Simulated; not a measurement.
Records of electronic-structure calculations.

**The graphene bilayer (AB) between two gates**

The cell holds 4 atoms: 4 C. Its edges and angles: a = 2.465 Å, b = 2.465 Å, c = 36.803 Å, α = 90.0°, β = 90.0°, γ = 120.0°. Regions: layer 1: graphene, 2 atoms (2 C); layer 2: graphene, 2 atoms (2 C). Vacuum lies along c.

| Property | Result |
| --- | --- |
| method | plane-wave DFT, PBE-D3(BJ), built-in PAW (and 1 further level or step) |
| program | unnamed code |
| settings of one run | cutoff 420 eV, 66×66×1 k-mesh, Fermi-Dirac occupations, smearing width 0.02585 eV, 2 layers, stack graphene bilayer (AB), gates two, opposite, displacement field 0, PAW set soft 2, distance from the layer to a gate 5 Å |
| cost | 9 runs, 14 min in all on 4 threads of Intel Xeon at 2.50GHz (Skylake/Cascade Lake), shared host (the runs of this entry) |
| notes | The program’s warnings: xc potential rough in thin density. |
| gap with uncharged gates | none |
| electrostatic distance between the gates | 8.78 Å |
| geometric distance between the gates | 13.4 Å |
| gap at 3.62 V/nm | 0.239 eV |

The field opens a gap, 0.24 eV at 3.6 V/nm. The layers screen the field: the voltage is that of a vacuum gap 4.6 Å narrower than the real distance.

[Hosts, paths, dates, database ids (printed as entryN), source tags and the programs' standing remarks are cut or masked in the printed files.]

[Maps of the electrostatic potential energy from the program leave out the sawtooth potential of an applied field or a dipole correction, so their vacuum need not be flat; planar profiles and work functions include it.]
